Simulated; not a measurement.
**RbCuF3 in a distorted perovskite structure: screened interactions by constrained RPA**

Aim: the screened on-site interactions of Cu in RbCuF3 in a distorted perovskite structure, for one or more choices of the target bands.

Main program and level: unnamed code; LDA, without spin polarisation; plane waves, no spin–orbit coupling.

## Step 1: The starting structure

The structure is tetragonal, space group P4/mmm (No. 123). The conventional cell has a = 4.289 Å, b = 4.289 Å, c = 3.949 Å, α = 90.00°, β = 90.00°, γ = 90.00°. Nearest to Rb lie 12 F at 2.92 to 3.03 Å. Nearest to Cu lie 6 F at 1.97 to 2.14 Å. Nearest to F lie 2 Cu at 1.97 Å and 4 Rb at 3.03 Å. Nearest to F lie 2 Cu at 2.14 Å and 4 Rb at 2.92 Å. perovskite prototype, lattice guessed from radii. Farther neighbours and most contacts between anions are not listed.

This cell was built for the study (perovskite prototype, lattice guessed from radii), not taken from an experiment; the compound need not form in this structure.

The cell was relaxed beforehand under PBE with U = 3.9 eV on Cu d, ortho-atomic projectors, from parallel moments.

## Step 2: Finding isolated groups of bands

Constrained RPA removes the screening that the model will treat itself, so the target bands must be set apart from the rest. This run gives the bands on the mesh of the screening.

File input.yaml:

```yaml
crystal:
  lattice:
    - [3.948731603, 0.0, 0.0]
    - [0.0, 4.289205448, 0.0]
    - [0.0, 0.0, 4.289205448]
  atoms:
    - { symbol: Rb, position: [0.5, 0.5, 0.5] }
    - { symbol: Cu, position: [0.0, 0.0, 0.0] }
    - { symbol: F, position: [0.5, 0.0, 0.0] }
    - { symbol: F, position: [0.0, 0.5, 0.0] }
    - { symbol: F, position: [0.0, 0.0, 0.5] }
kpoints:
  mp_grid: { grid: [4, 4, 4] }
hamiltonian:
  xc: lda
scf:
  occupations: { method: fermi_dirac, width: 0.1 }
  n_extra_bands: 16
output:
  eigenvalues: true
  hubbard:
    sites: [{ species: Cu, l: d }, { species: F, l: p }]
    band_weights: true
  write_density: true
  write_potential: true
  elf: true
  volumetric_format: npy
magnetization:
  spin_polarized: false
```

Run with:

```
> dft run input.yaml --threads 4 --pin off --max-ram 8192MiB --backend cpu --events-out ev --progress --plain --runs-dir out
```

Numbers of over 12 decimals in the logs are rounded to 6 here.

Output:

```text
scf.n_extra_bands = 16 over 25 filled bands (N_el = 49.0): the run solves 41 bands
Engine: dft, aarch64-unknown-linux-gnu
Pseudopotentials: kind: paw
Pseudopotential: Rb, paw, valence charge 9, recommended cutoff 420 eV (normal), Rb.paw
Pseudopotential: Cu, paw, valence charge 19, recommended cutoff 420 eV (normal), Cu.paw
Pseudopotential: F, paw, valence charge 7, recommended cutoff 420 eV (normal), F.paw
Functional definition: SPW92
  exchange = slater_x
  correlation = pw_c
Crystal: 5 atoms, lattice volume = 72.646 Å³
Basis set: ecut = 420 eV, 1421 PW (Γ)
Bands: 41, of which v1, the nominal top of the filled ones, is band 25 counted from 1 (24 counted from 0)
Symmetry: 16 space group operations
Space group: P4/mmm (ITA 123), of the structure as read, at distance tolerance 4.2e-5 Å
k-points: 18 of 64
Non-local potential: Rb, projectors of the file, l = 0: 3, l = 1: 2, l = 2: 2
Non-local potential: Cu, projectors of the file, l = 0: 3, l = 1: 2, l = 2: 3, l = 3: 1
Non-local potential: F, projectors of the file, l = 0: 2, l = 1: 2, l = 2: 1
PAW form: soft (Blöchl's): semilocal exchange-correlation on the pseudo side does not see the compensation charge
PAW frozen core: Rb, regenerated for the run's functional, and the local potential with it (the file was generated under x = pbe(κ = 0.804, μ = 0.219515), c = pbe(β = 0.066725))
PAW frozen core: Cu, regenerated for the run's functional, and the local potential with it (the file was generated under x = pbe(κ = 0.804, μ = 0.219515), c = pbe(β = 0.066725))
PAW frozen core: F, regenerated for the run's functional, and the local potential with it (the file was generated under x = pbe(κ = 0.804, μ = 0.219515), c = pbe(β = 0.066725))
PAW one-centre angular grid: Rb, 110 points (default); XC on 64 Gauss nodes
PAW one-centre angular grid: Cu, 590 points (default); XC on 64 Gauss nodes
PAW one-centre angular grid: F, 110 points (default); XC on 64 Gauss nodes
Initial density: superposition of atomic densities (neutral atoms: chi_scale 0, normalization atom), corrected by the library's trained network
Initial wavefunctions: pseudopotential atomic-orbital guess
Functional: x = slater, c = lda
SCF iter   1: F=—  HF=-12109.631591 eV  |F-HF|=—  |Δ(HF+E_count)|=         —  Δρ=2.05e-2  dr2=2.05e-1  ethr=1.77e-3  ⟨swp⟩=5.9  Hψ=3416  notcnv=0  defer=74
preconditioner: auto → LDOS  [metal: Δε(μ)=0.095 eV  Ē_g=19.894 eV  σ=0.100 eV  W_gap=0.22  n_scr=18 (ndim 8)  ℏωp=27.9 eV  f_vac=0.055  D(μ)=1.90/eV (n_scr^D=18)  β→1.0]
SCF iter   2: F=—  HF=-12109.721137 eV  |F-HF|=—  |Δ(HF+E_count)|=   8.95e-2  Δρ=3.23e-2  dr2=4.02e-1  ethr=4.19e-4  ⟨swp⟩=2.0  Hψ=1452  notcnv=0  defer=165  recentre
SCF iter   3: F=—  HF=-12109.571112 eV  |F-HF|=—  |Δ(HF+E_count)|=   1.50e-1  Δρ=2.94e-3  dr2=4.90e-3  ethr=4.19e-4  ⟨swp⟩=2.0  Hψ=1385  notcnv=0  defer=147
SCF iter   4: F=—  HF=-12109.569945 eV  |F-HF|=—  |Δ(HF+E_count)|=   1.17e-3  Δρ=1.38e-3  dr2=9.73e-4  ethr=1.00e-5  ⟨swp⟩=2.1  Hψ=910  notcnv=0  defer=142
SCF iter   5: F=—  HF=-12109.569791 eV  |F-HF|=—  |Δ(HF+E_count)|=   1.54e-4  Δρ=7.75e-4  dr2=2.99e-4  ethr=1.99e-6  ⟨swp⟩=1.3  Hψ=581  notcnv=0  defer=142
SCF iter   6: F=—  HF=-12109.569749 eV  |F-HF|=—  |Δ(HF+E_count)|=   4.20e-5  Δρ=3.40e-4  dr2=4.42e-5  ethr=6.09e-7  ⟨swp⟩=2.0  Hψ=624  notcnv=0  defer=142
SCF iter   7: F=—  HF=-12109.569743 eV  |F-HF|=—  |Δ(HF+E_count)|=   5.59e-6  Δρ=8.35e-5  dr2=3.13e-6  ethr=9.02e-8  ⟨swp⟩=2.0  Hψ=649  notcnv=0  defer=142
SCF iter   8: F=—  HF=-12109.569743 eV  |F-HF|=—  |Δ(HF+E_count)|=   4.25e-7  Δρ=2.66e-5  dr2=2.81e-7  ethr=6.38e-9  ⟨swp⟩=2.2  Hψ=777  notcnv=0  defer=142
SCF iter   9: F=-12109.569743 eV  HF=-12109.569743 eV  |F-HF|=2.90e-8  |Δ(HF+E_count)|=   5.19e-8  Δρ=9.83e-6  dr2=4.16e-8  ethr=2.04e-10  ⟨swp⟩=9.1  Hψ=3150  notcnv=0
SCF 1 converged in 9 iterations: F = -12109.569743 eV  dr2 = 4.16e-8
[...]
SCF converged after 9 iterations
Free energy (F): -12109.569743 eV
Harris-Foulkes:  -12109.569743 eV  (|F-HF|=2.90e-8)
Internal energy: -12109.503304 eV  (E = F + TS)
E sigma→0 (E₀):  -12109.536524 eV
Entropy (-TS):   -0.066438 eV (-13.288 meV/atom)
Fermi energy:    4.816701 eV
--- Per-component energies (eV) ---
  E_band       = -692.166386
  E_kinetic    = 1100.357872
  E_local      = -8108.416699  (includes V_loc(G=0)·N_el)
  E_nonlocal   = 801.990964
  E_hartree    = 3378.704184
  E_xc         = -449.019955
  E_vxc        = -550.727609  (∫ρ·V_xc dr)
  E_paw        = -4679.112854  (= ΣΔE_a)
  E_vpaw       = -692.785014  (= ΣTr[D̂ρ^β])
  E_aug_tail   = 0.006153  (compensation charges beyond the density's cutoff)
  E_ewald      = -4155.073644
  E_core_change = 1.060674  (= ΣΔE_core)
  E_smearing   = -0.066438  (= −TS)
  E_closure    = -0.000000  (closes the sum)
  Σ components = -12109.569743   (vs F -12109.569743, Δ=0.00e0)
--- Band table (eV; the first three rows and the last of 18) ---
  k-point 0: bands = [... 21 lower, 3.1898, 3.3053, 3.3917, 3.4827, 8.2494, 12.3540, 12.7250, 13.9853, ... 12 higher]
  k-point 1: bands = [... 21 lower, 3.4193, 3.5116, 3.6046, 4.0257, 9.2352, 12.7311, 13.0353, 14.4791, ... 12 higher]
  k-point 2: bands = [... 21 lower, 3.4209, 3.7229, 3.8100, 4.3368, 10.7730, 12.0947, 13.3434, 14.7682, ... 12 higher]
  k-point 17: bands = [... 21 lower, 4.0453, 4.0453, 5.2335, 5.5688, 12.2676, 12.2676, 12.4420, 14.1026, ... 12 higher]
--- Occupation matrices: 4 shells (Löwdin-built; ε = 2.00e-2, provisional) ---
  Cu1 d_3D: site group D4h (4/mmm)
  Cu1 d_3D -      Tr n = 4.6651  λ = 0.802 0.869 0.998 0.998 0.998  [x2-y2 0.75 (Eg 1.00) A1g(1.00) | z2 0.75 (Eg 1.00) B1g(1.00) | 3× xz 0.33 (T2g 1.00) Eg(0.67)]
  F2 p_2P: site group D4h (4/mmm)
  F2 p_2P -      Tr n = 2.8376  λ = 0.868 0.985 0.985  [x 1.00 A2u(1.00) | 2× z 0.50 Eu(1.00)]
  F3 p_2P: site group D2h (mmm)
  F3 p_2P -      Tr n = 2.8470  λ = 0.883 0.981 0.983  [y 1.00 B3u(1.00) | 2× z 0.50 B2u(0.50)]
  F4 p_2P: site group D2h (mmm)
  F4 p_2P -      Tr n = 2.8470  λ = 0.883 0.981 0.983  [z 1.00 B3u(1.00) | 2× x 0.50 B2u(0.50)]
  Tr n, λ and their labels are of the run-group-symmetrised matrices; stabiliser: 32 of 32 elements of G0×{1,Θ} (closed), max defect 2.4e-15 at τ = 4.2e-3
```

It took 1.8 s on 4 threads of Arm Neoverse V1, shared host; peak memory 0.37 GiB; 5 s of CPU time.

In the SCF lines HF is the Harris–Foulkes energy and dr2 the Hartree energy of the density residual, in eV; the loop may stop once dr2 is under the threshold and the program's other checks hold. Hψ counts applications of the Hamiltonian.

Groups of bands that stay apart from their neighbours at every point of the mesh, lie near the Fermi energy and have the count of the wanted orbitals are tried as targets.

Valence density in the ac plane at fractional y = 0.000, with atoms of Cu and F within 0.2 Å of it. It is the smooth field of the valence electrons, not physical close to the nuclei.

Ten steps, logarithmic in the rise over the least value, from '0' (0 e/Å³) to '9' (57 e/Å³), each cell a mean:
```
87411356521257
54211234310135
21000011100011
10000000000000
21000000000011
43100000000123
65310000000135
65310000000146
54200000000134
22100000000012
11000000000001
11000011000001
43100123210023
86311355421147
98411466531258
```
Columns run along a (3.9 Å), rows up along c (4.3 Å). Atoms in or near the plane, at fractional coordinates: Cu at (0.00, 0.00), F at (0.50, 0.00), F at (0.00, 0.50).

ELF in the ac plane at fractional y = 0.000, with atoms of Cu and F within 0.2 Å of it. It is the smooth field of the valence electrons, not physical close to the nuclei.

Ten even steps from '_' (0.01) to '@' (0.88), each cell a mean:
```
%%++::..==%%%%##%%##--..--**
----....--%%@@@@@@**::..::--
......__..++##%%##--..__....
......____..--==--..____....
****==..______________::++**
%%%%##++..__________::**%%%%
**%%@@##--__________==##@@##
++%%@@##--________..==%%@@##
%%%%%%**::__________--**%%%%
####++::____________..--**##
--::..______::::..____..::--
....____..==**##**::______..
::::..__::##%%@@%%++......::
##++::..==%%%%%%%%##--..::++
@@##::..++%%##++##%%--..--%%
```
Columns run along a (3.9 Å), rows up along c (4.3 Å). Atoms in or near the plane, at fractional coordinates: Cu at (0.00, 0.00), F at (0.50, 0.00), F at (0.00, 0.50).

## Step 3: Target: d shell, bands v5 to v1 (loose bound)

The whole shell is the model, so no transition inside it screens. The screening is solved for all empty bands at once, to a loose bound.

input.yaml, the sections that differ from step 2:

```yaml
output:
  eigenvalues: true
  crpa:
    kmesh: [4, 4, 4]
    target_bands: [v5, v1]
    projections: [{ species: Cu, l: d }]
    accuracy: low
# crystal, kpoints, hamiltonian, scf, magnetization: as in step 2
```

Output:

```text
[...]
Crystal: 5 atoms, lattice volume = 72.646 Å³
Basis set: ecut = 420 eV, 1421 PW (Γ)
Bands: 41, of which v1, the nominal top of the filled ones, is band 25 counted from 1 (24 counted from 0)
Symmetry: 16 space group operations
[...]
k-points: 18 of 64
[...]
SCF iter   1: F=—  HF=-12109.631582 eV  |F-HF|=—  |Δ(HF+E_count)|=         —  Δρ=2.05e-2  dr2=2.05e-1  ethr=1.77e-3  ⟨swp⟩=5.9  Hψ=3416  notcnv=0  defer=74
[...]
SCF iter   9: F=-12109.569743 eV  HF=-12109.569743 eV  |F-HF|=2.90e-8  |Δ(HF+E_count)|=   5.21e-8  Δρ=9.83e-6  dr2=4.16e-8  ethr=2.04e-10  ⟨swp⟩=9.1  Hψ=3140  notcnv=0
SCF 1 converged in 9 iterations: F = -12109.569743 eV  dr2 = 4.16e-8
[...]
NSCF: frozen V_eff on 18 k-points
[...]
cRPA screening: q 1/64
cRPA screening: q 2/64
cRPA screening: q 6/64 (q-point 3)
cRPA screening: q 8/64 (q-point 6)
cRPA screening: q 12/64 (q-point 7)
cRPA screening: q 16/64 (q-point 11)
cRPA screening: q 17/64
cRPA screening: q 19/64 (q-point 18)
cRPA screening: q 27/64 (q-point 19)
cRPA screening: q 31/64 (q-point 22)
cRPA screening: q 39/64 (q-point 23)
[...]
cRPA screening: q 54/64 (q-point 35)
cRPA screening: q 56/64 (q-point 38)
cRPA screening: q 60/64 (q-point 39)
cRPA screening: q 64/64 (q-point 43)
SCF converged after 9 iterations
Free energy (F): -12109.569743 eV
[...]
Internal energy: -12109.503304 eV  (E = F + TS)
E sigma→0 (E₀):  -12109.536524 eV
Entropy (-TS):   -0.066438 eV (-13.288 meV/atom)
Fermi energy:    4.816701 eV
[...]
--- Band table (eV; the first three rows and the last of 18) ---
  k-point 0: bands = [... 21 lower, 3.1898, 3.3053, 3.3917, 3.4827, 8.2494, 12.3540, 12.7250, 13.9853, ... 12 higher]
  k-point 1: bands = [... 21 lower, 3.4193, 3.5116, 3.6046, 4.0257, 9.2352, 12.7311, 13.0353, 14.4791, ... 12 higher]
  k-point 2: bands = [... 21 lower, 3.4209, 3.7229, 3.8100, 4.3368, 10.7730, 12.0947, 13.3434, 14.7682, ... 12 higher]
  k-point 17: bands = [... 21 lower, 4.0453, 4.0453, 5.2335, 5.5688, 12.2676, 12.2676, 12.4420, 14.1026, ... 12 higher]
--- cRPA (band scheme, projected local orbitals): target bands 21..25 (1-based), 5 Wannier function(s), 4×4×4 mesh, 50 bands' worth read of 55 solved, ecut_chi 136.0 eV, v(q+G=0) probe_charge, pair densities all_electron ---
  bands read: the sum over 50 bands ends inside a degenerate multiplet in 1 slot, whose members it reads at an even weight; the widest, k=42: bands 50 to 51 (counted from 1) at 1/2 each
  χ-basis size per q: N_G = 252..272
  window electrons = 9.0000, filled by tetrahedron_uncorrected; constrained ε̄⁻¹(q = 0, 0) head = 0.414051; min gauge Gram eig = 0.5888
  Kanamori averages over each shell's own Wannier functions (sites counted from 0, functions from 1):
    Site 1, 3D, 5 of 5 d orbitals (Wannier functions 1, 2, 3, 4, 5; wannier90's mr 1, 2, 3, 4, 5):
      screened: U = 7.4703 eV, U' = 6.2859 eV, J = 0.5720 eV
      screened d-shell averages: U_bar = F0 = 6.5228 eV, J_bar = 0.8089 eV
      screened, to within: U = 7.9e-2 eV, U' = 7.9e-2 eV, J = 7.0e-3 eV
      screened d-shell averages, to within: U_bar = 6.7e-2 eV, J_bar = 9.9e-3 eV
      bare: V = 21.4156 eV, V' = 19.9419 eV, J = 0.6938 eV
      bare d-shell averages: V_bar = F0 = 20.2366 eV, J_bar = 0.9885 eV
  Hermiticity witness max|P − P†| over intra, direct and exchange elements: 3.55e-15 eV (screened), 1.83e-22 eV (bare)
  Reality witness max|Im| over intra, direct and exchange elements: 2.27e-18 eV (screened), 5.64e-18 eV (bare)
```

Wall time 2.9 min (4 threads); peak memory 0.57 GiB.

On average 77 % of these bands' weight lies on the d shell and 21 % on ligand p.

crpa.toml:

```text
format = "dft-crpa/5"
scheme = "band"
gauge = "projected_orbitals"
pair_densities = "all_electron"
channels = "unpolarised"
target_bands = [21, 25] # 1-based inclusive; [v5, v1]
n_wann = 5
kmesh = [4, 4, 4]
coulomb_singularity = "probe_charge" # how the value at q + G = 0 is made
n_bands = 50 # of the sum over states
n_bands_solved = 55 # n_bands and the guard bands above it
multiplets_cut = [{ ik = 42, bands_in_whole_multiplets = 49, multiplet_ends_at = 51 }] # where n_bands ends inside a multiplet, whose members the sum reads at an even weight
ecut_chi_ev = 136.0 # of the sum over states
n_g_chi_min = 252 # of the sum over states
n_g_chi_max = 272 # of the sum over states
occupation_method = "tetrahedron_uncorrected" # the fill of the pass's bands
window_electrons = 8.99999999999999
eps_inv_head = 0.4140507885403173 # over all bands where the run has bounds, under no bound itself
head_ev = 1.0113598078883306 # what the value at q + G = 0 adds to the screened u_ev, u_prime_ev and u_bar_ev
gauge_min_gram_eig = 0.5888164652301404
accuracy = "low"
bounded_pairs = "on_site"
relative_bound_asked = 0.05 # of a bounded pair's interaction with itself less a negative term about q + G = 0
relative_bound = 0.01694059032811503 # the widest that a transfer ended at; inf where a lower bound tells none
atom_cut_share = 0.012983176879272109 # the most of relative_bound that the cut of the atoms' weakest response takes off q + G = 0
n_iterations_per_q = [2, 2, 2, 2, 2, 2, 2, 2, 2, 2, 2, 2, 2, 2, 2, 2, 2, 2, 2, 2, 2, 2, 2, 2, 2, 2, 2, 2, 2, 2, 2, 2, 2, 2, 2, 2, 2, 2, 2, 2, 2, 2, 2, 2, 2, 2, 2, 2, 2, 2, 2, 2, 2, 2, 2, 2, 2, 2, 2, 2, 2, 2, 2, 2] # Sternheimer iterations of each transfer, or of the one that it is turned from
solved_q = [0, 1, 2, 5, 6, 10, 16, 17, 18, 21, 22, 26, 32, 33, 34, 37, 38, 42] # counted from 0 in that order: the transfers that were solved themselves
n_responses = 660 # of points of the mesh and spins, over the transfers in solved_q
omitted_band_gap_ev = 25.555848424448655 # the levels above the bands read over the highest of their spin channel that holds electrons, at the least
largest_band_residual_ev = 2.979758520251019e-6
dielectric_floor = 0.9213164189662807 # under the dielectric matrices' eigenvalues off q + G = 0

[[shells]]
site = 1 # counted from 0, as a deck's `site` is
l = "d"
label = "3D" # of the pseudo-atomic shell
wannier_functions = [1, 2, 3, 4, 5] # counted from 1, as the tensor files' indices are
mr = [1, 2, 3, 4, 5] # each function's real harmonic by wannier90's number, 1 to 2l+1, in the order of wannier_functions

[shells.screened]
u_ev = 7.470313745389771
u_prime_ev = 6.285873134424581
j_ev = 0.5720092004468708
u_bar_ev = 6.522761256617619
j_bar_ev = 0.8088973226399088

[shells.screened_half_width]
u_ev = 0.07833139729752478
u_prime_ev = 0.07832315055300078
j_ev = 0.0069466356512455
u_bar_ev = 0.06672354475542505
j_bar_ev = 0.009848598786770432

[shells.bare]
v_ev = 21.415591633358396
v_prime_ev = 19.94187214308973
j_ev = 0.6937574114815946
v_bar_ev = 20.236616041143463
j_bar_ev = 0.9885013095353281
```

```
shell  U (eV)  U′ (eV)  J (eV)  bare U (eV)  bare J (eV)
Cu2 d    7.47     6.29    0.57        21.42         0.69
```

## Step 4: Target: d shell, bands v5 to v1 (sum over bands, screening cutoff 68 eV, 20 empty bands)

The whole shell is the model, so no transition inside it screens. The screening is summed over a limited number of empty bands, which is cheaper and leaves a tail out.

Edit input.yaml of step 3 so:

```diff
@@ -24,3 +24,5 @@
     projections: [{ species: Cu, l: d }]
-    accuracy: low
+    accuracy: sum_over_states
+    n_empty_bands: 20
+    ecut_chi: 68
 magnetization:
```

Output:

```text
[...]
Crystal: 5 atoms, lattice volume = 72.646 Å³
Basis set: ecut = 420 eV, 1421 PW (Γ)
Bands: 41, of which v1, the nominal top of the filled ones, is band 25 counted from 1 (24 counted from 0)
Symmetry: 16 space group operations
[...]
k-points: 18 of 64
[...]
χ-basis size per q: N_G = 84..100
[...]
U and J over all bands: no bound (output.crpa.accuracy: sum_over_states); those below are of the sums over the bands read on the sphere of ecut_chi, with what the atoms add
[...]
screened: U = 8.2061 eV, U' = 6.9801 eV, J = 0.5895 eV
      screened d-shell averages: U_bar = F0 = 7.2253 eV, J_bar = 0.8347 eV
      bare: V = 21.4156 eV, V' = 19.9419 eV, J = 0.6938 eV
      bare d-shell averages: V_bar = F0 = 20.2366 eV, J_bar = 0.9885 eV
[...]
[key lines of the parts left out:]
SCF converged after 9 iterations
Free energy (F): -12109.569743 eV
Fermi energy:    4.816701 eV
```

It took 8.9 s on 4 threads; peak memory 0.53 GiB.

On average 77 % of these bands' weight lies on the d shell and 21 % on ligand p.

crpa.toml:

```text
format = "dft-crpa/5"
scheme = "band"
gauge = "projected_orbitals"
pair_densities = "all_electron"
channels = "unpolarised"
target_bands = [21, 25] # 1-based inclusive; [v5, v1]
n_wann = 5
kmesh = [4, 4, 4]
coulomb_singularity = "probe_charge" # how the value at q + G = 0 is made
n_bands = 45 # of the sum over states
n_bands_solved = 50 # n_bands and the guard bands above it
multiplets_cut = [{ ik = 10, bands_in_whole_multiplets = 44, multiplet_ends_at = 46 }, { ik = 16, bands_in_whole_multiplets = 44, multiplet_ends_at = 46 }, { ik = 32, bands_in_whole_multiplets = 44, multiplet_ends_at = 46 }, { ik = 48, bands_in_whole_multiplets = 44, multiplet_ends_at = 46 }] # where n_bands ends inside a multiplet, whose members the sum reads at an even weight
ecut_chi_ev = 68.0 # of the sum over states
n_g_chi_min = 84 # of the sum over states
n_g_chi_max = 100 # of the sum over states
occupation_method = "tetrahedron_uncorrected" # the fill of the pass's bands
window_electrons = 8.999999999999995
eps_inv_head = 0.43152028503346634 # over all bands where the run has bounds, under no bound itself
head_ev = 1.0540769787060094 # what the value at q + G = 0 adds to the screened u_ev, u_prime_ev and u_bar_ev
gauge_min_gram_eig = 0.5888164652521243
accuracy = "sum_over_states" # no bound

[[shells]]
site = 1 # counted from 0, as a deck's `site` is
l = "d"
label = "3D" # of the pseudo-atomic shell
wannier_functions = [1, 2, 3, 4, 5] # counted from 1, as the tensor files' indices are
mr = [1, 2, 3, 4, 5] # each function's real harmonic by wannier90's number, 1 to 2l+1, in the order of wannier_functions

[shells.screened]
u_ev = 8.206065695273141
u_prime_ev = 6.980057252848903
j_ev = 0.5894776495991951
u_bar_ev = 7.225258941333751
j_bar_ev = 0.8346793380840427

[shells.bare]
v_ev = 21.415591633043068
v_prime_ev = 19.941872142824344
j_ev = 0.6937574114873734
v_bar_ev = 20.23661604086809
j_bar_ev = 0.988501309531118
```

```
shell  U (eV)  U′ (eV)  J (eV)  bare U (eV)  bare J (eV)
Cu2 d    8.21     6.98    0.59        21.42         0.69
```

[end of part 1 of 2]

[Logs and program files are shortened in this print: banners, set-up blocks, solver, clock and traceback lines can be left out without a mark of their own.]

[Logs are printed without paths, hosts, clocks, repeated set-up lines and the standing remarks that a program may print on its own settings, such as how far it seeks lower states.]

[Hosts, paths, dates, database ids (printed as entryN), source tags and the programs' standing remarks are cut or masked in the printed files.]

[Where a cell is said to come from a database of computed structures, the database is the Materials Project.]
